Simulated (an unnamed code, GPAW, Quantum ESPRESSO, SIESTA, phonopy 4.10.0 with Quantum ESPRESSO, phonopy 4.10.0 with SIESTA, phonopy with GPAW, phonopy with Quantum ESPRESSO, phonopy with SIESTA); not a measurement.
## GeN (Fm-3m): phonons from several programs

Aim: the phonons of GeN (Fm-3m) from the forces of several programs and bases.

Program: Quantum ESPRESSO 7.5. Level of theory: DFT LDA, plane waves, GBRV ultrasoft pseudopotentials (first level). Results are calculated unless marked as measured.

Most raw output is cut from this account.

The structure was built from a prototype and need not be the compound's stable phase.

## 1. The starting structure

It takes space group Fm-3m (No. 225, cubic). Conventional cell: a = 4.664 Å, b = 4.664 Å, c = 4.664 Å, α = 90.00°, β = 90.00°, γ = 90.00°. Nearest to Ge lie 6 N at 2.33 Å. Nearest to N lie 6 Ge at 2.33 Å. Farther neighbours and most contacts between anions are not listed.

## 2. A first look

A cheap run with smearing and empty bands tells whether the crystal has a gap, which sets the smearing width and the k meshes later on.

This step: DFT LDA, scalar-relativistic, plane waves, PAW; PAW set soft_1 (unnamed code).

The input, input.yaml:

```yaml
crystal:
  lattice:
    - [0.0, 2.33198, 2.33198]
    - [2.33198, 0.0, 2.33198]
    - [2.33198, 2.33198, 0.0]
  atoms:
    - { symbol: Ge, position: [0.0, 0.0, 0.0] }
    - { symbol: "N", position: [0.5, 0.5, 0.5] }
kpoints:
  mp_grid: { grid: [6, 6, 6] }
hamiltonian:
  xc: lda
  pseudopotentials: { kind: paw, paw: { folder: soft_1 }, xc_functional: pbe }
scf:
  occupations: { method: gaussian, width: 0.1 }
output:
  forces: true
  stress: true
  eigenvalues: true
```

On the command line:

```
> dft run input.yaml --threads 4 --pin off --max-ram 17408MiB --backend cpu --events-out ev --progress --plain --runs-dir out
```

Elapsed: 0.37 s, on 4 threads of Arm Neoverse V1, shared host; peak memory 0.26 GiB; 0.82 s of CPU time.

Worked out from the results:

| Item | Value |
| --- | --- |
| pressure | -21.90 GPa |
| volume per atom | 12.68 Å³ |
| gap on the k-mesh | 0 eV |

No gap opens on this mesh, so smearing is kept; the start stands at -22 GPa.

## 3. Relaxing the cell, Quantum ESPRESSO LDA

A level has its own equilibrium cell, which is sought here; levels that aren't relaxed below take the first one's cell. Plane waves with GBRV ultrasoft potentials: the basis doesn't move with the atoms and converges with the cutoff.

This step: DFT LDA, plane waves, GBRV ultrasoft pseudopotentials (Quantum ESPRESSO 7.5).

The input, relax.py:

```python
import os
import numpy as np
from ase.io import read, write
from ase.calculators.espresso import Espresso, EspressoProfile
from ase.constraints import FixSymmetry
from ase.optimize import BFGS
from ase.filters import FrechetCellFilter

def calculator(label):
    return Espresso(profile=EspressoProfile(command='mpirun -n 4 pw.x -nk 4', pseudo_dir=os.path.abspath('pseudo')), directory=label,
                    pseudopotentials={'Ge': 'Ge.upf', 'N': 'N.upf'}, kpts=(16, 16, 16),
                    input_data=dict(ecutwfc=61.0, ecutrho=366.0, occupations='smearing', smearing='fd', degauss=0.00735, conv_thr=1e-10,
                                    mixing_beta=0.7, electron_maxstep=200, tprnfor=True, tstress=True))

atoms = read('POSCAR')
atoms.set_constraint(FixSymmetry(atoms, symprec=1e-3))
atoms.calc = calculator('relax')
opt = BFGS(FrechetCellFilter(atoms), trajectory='relax.traj')
if not opt.run(fmax=0.002, steps=80):
    raise RuntimeError('relaxation not converged')
print('cell', atoms.cell.cellpar().round(4), 'volume per atom', round(atoms.get_volume() / len(atoms), 4))
```

The input, POSCAR:

```
Ge N 
 1.0000000000000000
     0.0000000000000000    2.3319800000000002    2.3319800000000002
     2.3319800000000002    0.0000000000000000    2.3319800000000002
     2.3319800000000002    2.3319800000000002    0.0000000000000000
 Ge  N  
   1   1
Direct
  0.0000000000000000  0.0000000000000000 -0.0000000000000000
  0.5000000000000000  0.5000000000000000  0.5000000000000000
```

On the command line:

```
> python relax.py
```

Hardware: 4 MPI ranks.

Relaxation path:

| step | energy less that of the first step (eV) | volume (Å³) |
| --- | --- | --- |
| 1 | 0.0000 | 25.36 |
| 2 | -0.1210 | 24.42 |
| 3 | -0.3115 | 20.49 |
| 4 | -0.3301 | 21.43 |
| 5 | -0.3306 | 21.29 |
| 6 | -0.3306 | 21.28 |

| conventional cell, symmetrised | before | after | change |
| --- | --- | --- | --- |
| a (Å) | 4.664 | 4.399 | -5.7 % |
| b (Å) | 4.664 | 4.399 | -5.7 % |
| c (Å) | 4.664 | 4.399 | -5.7 % |
| volume (Å³/atom) | 12.68 | 10.64 | -16.1 % |

The relaxed structure:

```cif
data_structure
_symmetry_space_group_name_H-M 'P 1'
_symmetry_Int_Tables_number 1
_cell_length_a 3.1107
_cell_length_b 3.1107
_cell_length_c 3.1107
_cell_angle_alpha 60.000
_cell_angle_beta 60.000
_cell_angle_gamma 60.000
_cell_volume 21.28
loop_
_atom_site_label
_atom_site_type_symbol
_atom_site_fract_x
_atom_site_fract_y
_atom_site_fract_z
_atom_site_occupancy
Ge1 Ge 0.00000 0.00000 0.00000 1
N2 N 0.50000 0.50000 0.50000 1
```

Numbers from this step:

* volume per atom: 10.64 Å³

The cutoff is raised for this step, since the stress converges more slowly than the forces and a low one would shrink the cell.

## 4. Forces on displaced supercells, Quantum ESPRESSO LDA (own cell)

Moving one atom of a 2×2×2 supercell by 0.01 Å and reading all forces gives a row of force constants; symmetry keeps the number of cells small.

The input, forces.py:

```python
import os
import numpy as np
from ase.io import read, write
from ase.calculators.espresso import Espresso, EspressoProfile
from glob import glob

def calculator(label):
    return Espresso(profile=EspressoProfile(command='mpirun -n 4 pw.x -nk 4', pseudo_dir=os.path.abspath('pseudo')), directory=label,
                    pseudopotentials={'Ge': 'Ge.upf', 'N': 'N.upf'}, kpts=(7, 7, 7),
                    input_data=dict(ecutwfc=45.0, ecutrho=270.0, occupations='smearing', smearing='fd', degauss=0.00735, conv_thr=1e-10,
                                    mixing_beta=0.7, electron_maxstep=200, tprnfor=True, tstress=False))

forces = []
for name in sorted(glob('POSCAR-*')):
    atoms = read(name, format='vasp')
    atoms.calc = calculator(name.replace('POSCAR', 'disp'))
    forces.append(atoms.get_forces())
    print(name, 'energy', round(atoms.get_potential_energy(), 6), 'eV  largest force', round(float(abs(forces[-1]).max()), 5), 'eV/A', flush=True)
np.save('forces.npy', np.array(forces))
```

The input, POSCAR:

```
Ge N 
 1.0000000000000000
     0.0000000000000000    2.1995722000000000    2.1995721999999982
     2.1995721999999986    0.0000000000000000    2.1995721999999986
     2.1995721999999986    2.1995722000000000    0.0000000000000000
 Ge  N  
   1   1
Direct
  0.0000000000000000  0.0000000000000000 -0.0000000000000000
  0.5000000000000000  0.5000000000000000  0.5000000000000000
```

The input, displace.py:

```python
import phonopy
from phonopy.interface.calculator import read_crystal_structure, write_supercells_with_displacements

cell, info = read_crystal_structure('POSCAR', interface_mode='vasp')
ph = phonopy.Phonopy(cell, supercell_matrix=[2, 2, 2], primitive_matrix='P')
ph.generate_displacements(distance=0.01)
write_supercells_with_displacements('vasp', ph.supercell, ph.supercells_with_displacements)
ph.save('phonopy_disp.yaml')
print(len(ph.supercells_with_displacements), 'displaced supercells of', len(ph.supercell), 'atoms')
```

On the command line:

```
> python displace.py
> python forces.py
```

The largest force components lie between 0.020 and 0.056 eV/Å. The forces are taken at 45 Ry, well under the cutoff of the relaxation, so they carry a larger basis error.

## 5. From forces to phonons, Quantum ESPRESSO LDA (own cell)

Forces over shifts give the constants, symmetry fills in the rest, and the drift of the forces is removed so that the acoustic modes vanish at Γ. Only wavevectors that fit the supercell are exact.

The input, phonons.py:

```python
import numpy as np
import phonopy

ph = phonopy.load('phonopy_disp.yaml', produce_fc=False, is_nac=False)
f = np.load('forces.npy')
ph.forces = f - f.mean(axis=1, keepdims=True)
ph.produce_force_constants()
ph.symmetrize_force_constants()
ph.run_mesh([2, 2, 2], is_gamma_center=True)
for q, w, x in zip(ph.mesh.qpoints, ph.mesh.weights, ph.mesh.frequencies):
    print('q', np.round(q, 4), 'weight', w, 'THz', np.round(x, 3))
ph.run_mesh([15, 15, 15], is_gamma_center=True)
ph.run_thermal_properties(temperatures=[100, 300], cutoff_frequency=0.05)
for t, F, S, C in zip(*ph.thermal_properties.thermal_properties):
    print(f'T {t:.0f} K  F {F:.3f} kJ/mol  S {S:.3f} J/K/mol  Cv {C:.3f} J/K/mol')
```

On the command line:

```
> python phonons.py
```

Worked out from the results:

```
share of modes beyond 3i cm⁻¹ on the dense interpolated mesh       : 0.2678
lowest frequency on the path                                       : -374.5 cm⁻¹
highest optical zone-centre mode (no LO-TO term)                   : -195.6 cm⁻¹
lowest optical zone-centre mode                                    : -195.6 cm⁻¹
lowest mode on the q mesh (acoustic ones at the zone centre apart) : -374.5 cm⁻¹
```

No LO-TO term; unit eigenvectors of the mass-weighted matrix. Modes at Γ, with each element's share of the kinetic energy (negative means imaginary):

| mode | frequency (cm⁻¹) | symmetry | Ge % | N % |
| --- | --- | --- | --- | --- |
| 1 | -195.6 | T1u | 16 | 84 |
| 2 | -195.6 | T1u | 16 | 84 |
| 3 | -195.6 | T1u | 16 | 84 |
| 4 | 0.0 | T1u | 84 | 16 |
| 5 | 0.0 | T1u | 84 | 16 |
| 6 | 0.0 | T1u | 84 | 16 |

Displacements in mode 3 (-195.6 cm⁻¹), the largest set to 1:
```
Ge1  0.01 -0.14 -0.19
N2  -0.07  0.73  1.00
```

Frequencies (cm⁻¹) at each irreducible wavevector; negative means imaginary. Frequencies by wavevector:

| q (fractions) | star | mode 1 | mode 2 | mode 3 | mode 4 | mode 5 | mode 6 |
| --- | --- | --- | --- | --- | --- | --- | --- |
| 0 0 0 | 1 | -195.6 | -195.6 | -195.6 | 0 | 0 | 0 |
| -0.5 0 0 | 4 | -374.5 | 118.2 | 118.2 | 323 | 323 | 325.9 |
| -0.5 -0.5 0 | 3 | -174.9 | -174.9 | 118.7 | 192.7 | 192.7 | 330.3 |

Phonopy, no LO-TO term. Phonon branches along the path, in cm⁻¹:

| point | branch 1 | branch 2 | branch 3 | branch 4 | branch 5 | branch 6 |
| --- | --- | --- | --- | --- | --- | --- |
| Γ | -196 | -196 | -196 | 0 | 0 | 0 |
| halfway | -167 | -167 | 118 | 162 | 162 | 207 |
| X | -175 | -175 | 119 | 193 | 193 | 330 |
| halfway | -176 | -140 | 117 | 196 | 205 | 324 |
| U | -197 | -51 | 107 | 218 | 250 | 306 |
| jump to K | -197 | -51 | 107 | 218 | 250 | 306 |
| halfway | -248 | -132 | 18 | 196 | 230 | 278 |
| Γ | -196 | -196 | -196 | 0 | 0 | 0 |
| halfway | -295 | 25 | 25 | 198 | 198 | 226 |
| L | -374 | 118 | 118 | 323 | 323 | 326 |
| halfway | -290 | 87 | 154 | 237 | 298 | 314 |
| W | -8 | 38 | 38 | 145 | 279 | 279 |
| halfway | -139 | -135 | 112 | 179 | 224 | 317 |
| X | -175 | -175 | 119 | 193 | 193 | 330 |

The phonon density of states has structure finer than the step of the table below, so its rows give means over 25 cm⁻¹, whole bins alone (the curve runs from -384 to 351 cm⁻¹). Peaks (cm⁻¹: height): Ge -92.5: 0.00315, 129.5: 0.0134, 194.2: 0.0107, 314.4: 0.00849; N -221.9: 0.0071, 314.4: 0.0234.

Phonopy on the run's constants, 21x21x21 mesh, Gaussian sigma 5.3 cm-1. Table of phonon density of states by wavenumber; means over each step; values in 1/cm⁻¹/cell:

| wavenumber (cm⁻¹) | Ge | N |
| --- | --- | --- |
| -350 | 1.2e-5 | 0.00205 |
| -325 | 3.8e-5 | 0.00302 |
| -300 | 8.6e-5 | 0.00387 |
| -275 | 1.5e-4 | 0.00472 |
| -250 | 2.8e-4 | 0.00625 |
| -225 | 5.0e-4 | 0.00616 |
| -200 | 7.8e-4 | 0.00486 |
| -175 | 0.00175 | 0.00537 |
| -150 | 0.00181 | 0.00416 |
| -125 | 0.00192 | 0.00293 |
| -100 | 0.00205 | 0.00220 |
| -75 | 0.00183 | 0.00138 |
| -50 | 0.00223 | 0.00110 |
| -25 | 0.00129 | 6.2e-4 |
| 0 | 4.7e-4 | 2.3e-4 |
| 25 | 0.00173 | 3.3e-4 |
| 50 | 0.00568 | 0.00123 |
| 75 | 0.00984 | 0.00136 |
| 100 | 0.0108 | 0.00185 |
| 125 | 0.0123 | 0.00343 |
| 150 | 0.0119 | 0.00365 |
| 175 | 0.00811 | 0.00388 |
| 200 | 0.0100 | 0.00539 |
| 225 | 0.00971 | 0.00673 |
| 250 | 0.00742 | 0.00698 |
| 275 | 0.00574 | 0.00862 |
| 300 | 0.00634 | 0.0145 |
| 325 | 0.00515 | 0.0126 |

The thermal lines of the log leave the imaginary modes out and are not taken as results.

The lowest mode on the 2×2×2 mesh, acoustic ones at Γ apart, is imaginary, 375i cm⁻¹.

## 6. Relaxing the cell, SIESTA LDA DZ

A level has its own equilibrium cell, which is sought here; levels that aren't relaxed below take the first one's cell. Strictly confined atomic orbitals (DZ) keep the basis small; forces then carry an error of the basis and a ripple from the real-space grid.

This step: DFT LDA, numerical atomic orbitals (DZ), PseudoDojo norm-conserving pseudopotentials converted to PSML (SIESTA 5.4.2).

The input, relax.py:

```python
import os
import numpy as np
from ase.io import read, write
from ase.units import Rydberg
from ase.calculators.siesta import Siesta
from ase.calculators.siesta.parameters import Species
from ase.constraints import FixSymmetry
from ase.optimize import BFGS
from ase.filters import FrechetCellFilter

def calculator(label):
    return Siesta(label='siesta', directory=label, command='mpirun -n 4 siesta < PREFIX.fdf > PREFIX.out', xc='PW92', basis_set='DZ',
                  energy_shift=0.02 * Rydberg, mesh_cutoff=800 * Rydberg, spin='non-polarized', pseudo_path=os.path.abspath('pseudo'), symlink_pseudos=True,
                  species=[Species(symbol=e, basis_set='DZ', pseudopotential=e + '.psml') for e in ['Ge', 'N']],
                  fdf_arguments={'kgrid.MonkhorstPack': ['16 0 0 0.0', '0 16 0 0.0', '0 0 16 0.0'], 'SCF.DM.Tolerance': 1e-6, 'MaxSCFIterations': 200, 'SCF.MustConverge': True,
                                 'ElectronicTemperature': '0.1 eV', 'SCF.Mixer.Weight': 0.2, 'SCF.Mixer.History': 8, 'Diag.ParallelOverK': True,
                                 'Grid.CellSampling': ['0.5 0.5 0.0', '0.5 0.0 0.5', '0.0 0.5 0.5']})

atoms = read('POSCAR')
atoms.set_constraint(FixSymmetry(atoms, symprec=1e-3))
atoms.calc = calculator('relax')
opt = BFGS(FrechetCellFilter(atoms), trajectory='relax.traj')
if not opt.run(fmax=0.002, steps=80):
    raise RuntimeError('relaxation not converged')
print('cell', atoms.cell.cellpar().round(4), 'volume per atom', round(atoms.get_volume() / len(atoms), 4))
```

POSCAR is that of step 4.

On the command line:

```
> python relax.py
```

The steps of the relaxation:

| step | energy less that of the first step (eV) | volume (Å³) |
| --- | --- | --- |
| 1 | 0.0000 | 21.28 |
| 2 | -0.0012 | 21.20 |
| 3 | -0.0021 | 21.03 |
| 4 | -0.0021 | 21.04 |

| conventional cell, symmetrised | before | after | change |
| --- | --- | --- | --- |
| a (Å) | 4.399 | 4.382 | -0.4 % |
| b (Å) | 4.399 | 4.382 | -0.4 % |
| c (Å) | 4.399 | 4.382 | -0.4 % |
| volume (Å³/atom) | 10.64 | 10.52 | -1.2 % |

The relaxed structure:

```
CELL_PARAMETERS angstrom
0.00000 2.19100 2.19100
2.19100 0.00000 2.19100
2.19100 2.19100 0.00000
ATOMIC_POSITIONS crystal
Ge 0.00000 0.00000 0.00000
N 0.50000 0.50000 0.50000
```

Worked out from the results:

```yaml
volume_per_atom: 10.52 Å³
```

Its volume is 1.2 % below that of the first level.

## 7. Forces on displaced supercells, SIESTA LDA DZ (own cell)

The input, forces.py:

```python
import os
import numpy as np
from ase.io import read, write
from ase.units import Rydberg
from ase.calculators.siesta import Siesta
from ase.calculators.siesta.parameters import Species
from glob import glob

def calculator(label):
    return Siesta(label='siesta', directory=label, command='mpirun -n 4 siesta < PREFIX.fdf > PREFIX.out', xc='PW92', basis_set='DZ',
                  energy_shift=0.02 * Rydberg, mesh_cutoff=800 * Rydberg, spin='non-polarized', pseudo_path=os.path.abspath('pseudo'), symlink_pseudos=True,
                  species=[Species(symbol=e, basis_set='DZ', pseudopotential=e + '.psml') for e in ['Ge', 'N']],
                  fdf_arguments={'kgrid.MonkhorstPack': ['7 0 0 0.0', '0 7 0 0.0', '0 0 7 0.0'], 'SCF.DM.Tolerance': 1e-6, 'MaxSCFIterations': 200, 'SCF.MustConverge': True,
                                 'ElectronicTemperature': '0.1 eV', 'SCF.Mixer.Weight': 0.2, 'SCF.Mixer.History': 8, 'Diag.ParallelOverK': True,
                                 'Grid.CellSampling': ['0.5 0.5 0.0', '0.5 0.0 0.5', '0.0 0.5 0.5']})

forces = []
for name in sorted(glob('POSCAR-*')):
    atoms = read(name, format='vasp')
    atoms.calc = calculator(name.replace('POSCAR', 'disp'))
    forces.append(atoms.get_forces())
    print(name, 'energy', round(atoms.get_potential_energy(), 6), 'eV  largest force', round(float(abs(forces[-1]).max()), 5), 'eV/A', flush=True)
np.save('forces.npy', np.array(forces))
```

The input, POSCAR:

```
Ge N 
 1.0000000000000000
     0.0000000000000000    2.1909950999999990    2.1909950999999985
     2.1909950999999985    0.0000000000000000    2.1909950999999990
     2.1909950999999985    2.1909950999999990    0.0000000000000000
 Ge  N  
   1   1
Direct
  0.0000000000000000  0.0000000000000000  0.0000000000000000
  0.4999999999999999  0.4999999999999999  0.5000000000000001
```

displace.py is that of step 4.

On the command line:

```
> python displace.py
> python forces.py
```

Worked out from the results:

- net force left over, by displaced cell: 5.10e-4, 4.40e-4 eV/Å

The largest force components lie between 0.022 and 0.097 eV/Å.

## 8. From forces to phonons, SIESTA LDA DZ (own cell)

phonons.py is that of step 5.

On the command line:

```
> python phonons.py
```

Worked out from the results:

```yaml
share_of_modes_beyond_3i_cm_minus1_on_the_dense_interpolated_mesh: 0.1324
lowest_frequency_on_the_path: -362.0 cm⁻¹
highest_optical_zone_centre_mode_no_lo_to_term: 106.1 cm⁻¹
lowest_optical_zone_centre_mode: 106.1 cm⁻¹
lowest_mode_on_the_q_mesh_acoustic_ones_at_the_zone_centre_apart: -362.0 cm⁻¹
```

No LO-TO term; unit eigenvectors of the mass-weighted matrix. The modes at Γ (shares of kinetic energy by element, %):

| mode | frequency (cm⁻¹) | symmetry | Ge % | N % |
| --- | --- | --- | --- | --- |
| 1 | 0.0 | T1u | 84 | 16 |
| 2 | 0.0 | T1u | 84 | 16 |
| 3 | 0.0 | T1u | 84 | 16 |
| 4 | 106.1 | T1u | 16 | 84 |
| 5 | 106.1 | T1u | 16 | 84 |
| 6 | 106.1 | T1u | 16 | 84 |

Displacements in mode 4 (106.1 cm⁻¹), the largest set to 1:
```
Ge1  0.00  0.03 -0.19
N2   0.00 -0.15  1.00
```

Frequencies (cm⁻¹) at each irreducible wavevector; negative means imaginary. Frequencies by wavevector:

| q (fractions) | star | mode 1 | mode 2 | mode 3 | mode 4 | mode 5 | mode 6 |
| --- | --- | --- | --- | --- | --- | --- | --- |
| 0 0 0 | 1 | 0 | 0 | 0 | 106.1 | 106.1 | 106.1 |
| -0.5 0 0 | 4 | -362 | 156.1 | 156.1 | 373 | 392.6 | 392.6 |
| -0.5 -0.5 0 | 3 | 155.8 | 155.8 | 187.8 | 187.8 | 298 | 340.9 |

Phonopy, no LO-TO term. Phonon branches along the path, in cm⁻¹:

| point | branch 1 | branch 2 | branch 3 | branch 4 | branch 5 | branch 6 |
| --- | --- | --- | --- | --- | --- | --- |
| Γ | 0 | 0 | 0 | 106 | 106 | 106 |
| halfway | 147 | 147 | 162 | 162 | 228 | 262 |
| X | 156 | 156 | 188 | 188 | 298 | 341 |
| halfway | 124 | 183 | 208 | 212 | 295 | 333 |
| U | -83 | 172 | 260 | 284 | 297 | 310 |
| jump to K | -83 | 172 | 260 | 284 | 297 | 310 |
| halfway | -189 | 104 | 186 | 193 | 276 | 356 |
| Γ | 0 | 0 | 0 | 106 | 106 | 106 |
| halfway | -247 | 114 | 114 | 266 | 286 | 286 |
| L | -362 | 156 | 156 | 373 | 393 | 393 |
| halfway | -253 | 165 | 217 | 332 | 340 | 358 |
| W | 172 | 206 | 262 | 262 | 276 | 276 |
| halfway | 164 | 197 | 200 | 217 | 291 | 325 |
| X | 156 | 156 | 188 | 188 | 298 | 341 |

The phonon density of states has structure finer than the step of the table below, so its rows give means over 25 cm⁻¹, whole bins alone (the curve runs from -371 to 413 cm⁻¹). Peaks (cm⁻¹: height): Ge 171.6: 0.0230, 294.9: 0.0190; N -208.2: 0.00471, -158.8: 0.00506, 339.3: 0.0163.

Phonopy on the run's constants, 21x21x21 mesh, Gaussian sigma 5.6 cm-1. The phonon density of states by wavenumber; means over each step; values in 1/cm⁻¹/cell:

| wavenumber (cm⁻¹) | Ge | N |
| --- | --- | --- |
| -350 | 0 | 9.2e-4 |
| -325 | 0 | 0.00175 |
| -300 | 0 | 0.00223 |
| -275 | 0 | 0.00238 |
| -250 | 0 | 0.00330 |
| -225 | 0 | 0.00315 |
| -200 | 0 | 0.00431 |
| -175 | 0 | 0.00294 |
| -150 | 0 | 0.00387 |
| -125 | 0 | 0.00167 |
| -100 | 5.9e-6 | 0.00218 |
| -75 | 3.5e-6 | 0.00150 |
| -50 | 4.6e-7 | 0.00109 |
| -25 | 0 | 4.0e-4 |
| 0 | 1.2e-5 | 9.1e-6 |
| 25 | 1.2e-4 | 2.3e-4 |
| 50 | 5.3e-4 | 0.00143 |
| 75 | 0.00150 | 8.5e-4 |
| 100 | 0.00356 | 0.00174 |
| 125 | 0.00730 | 0.00284 |
| 150 | 0.0166 | 0.00386 |
| 175 | 0.0223 | 0.00405 |
| 200 | 0.0140 | 0.00428 |
| 225 | 0.0101 | 0.00516 |
| 250 | 0.00823 | 0.00609 |
| 275 | 0.00823 | 0.00733 |
| 300 | 0.0152 | 0.00877 |
| 325 | 0.00754 | 0.0132 |
| 350 | 0.00400 | 0.0139 |
| 375 | 8.1e-4 | 0.0125 |
| 400 | 2.1e-6 | 0.00203 |

The thermal lines of the log leave the imaginary modes out and are not taken as results.

The top of the spectrum, reached at another wavevector, goes from 332 cm⁻¹ in the first level to 393 cm⁻¹, in a cell 1.2 % smaller, far more than the cell should explain.

(Continued in part 2 of 2.)

[Host names and launcher messages were left out of these logs when they were recorded.]

[Logs are printed without paths, hosts, clocks, repeated set-up lines and the standing remarks that a program may print on its own settings, such as how far it seeks lower states.]

[Hosts, paths, dates, database ids (printed as entryN), source tags and the programs' standing remarks are cut or masked in the printed files.]
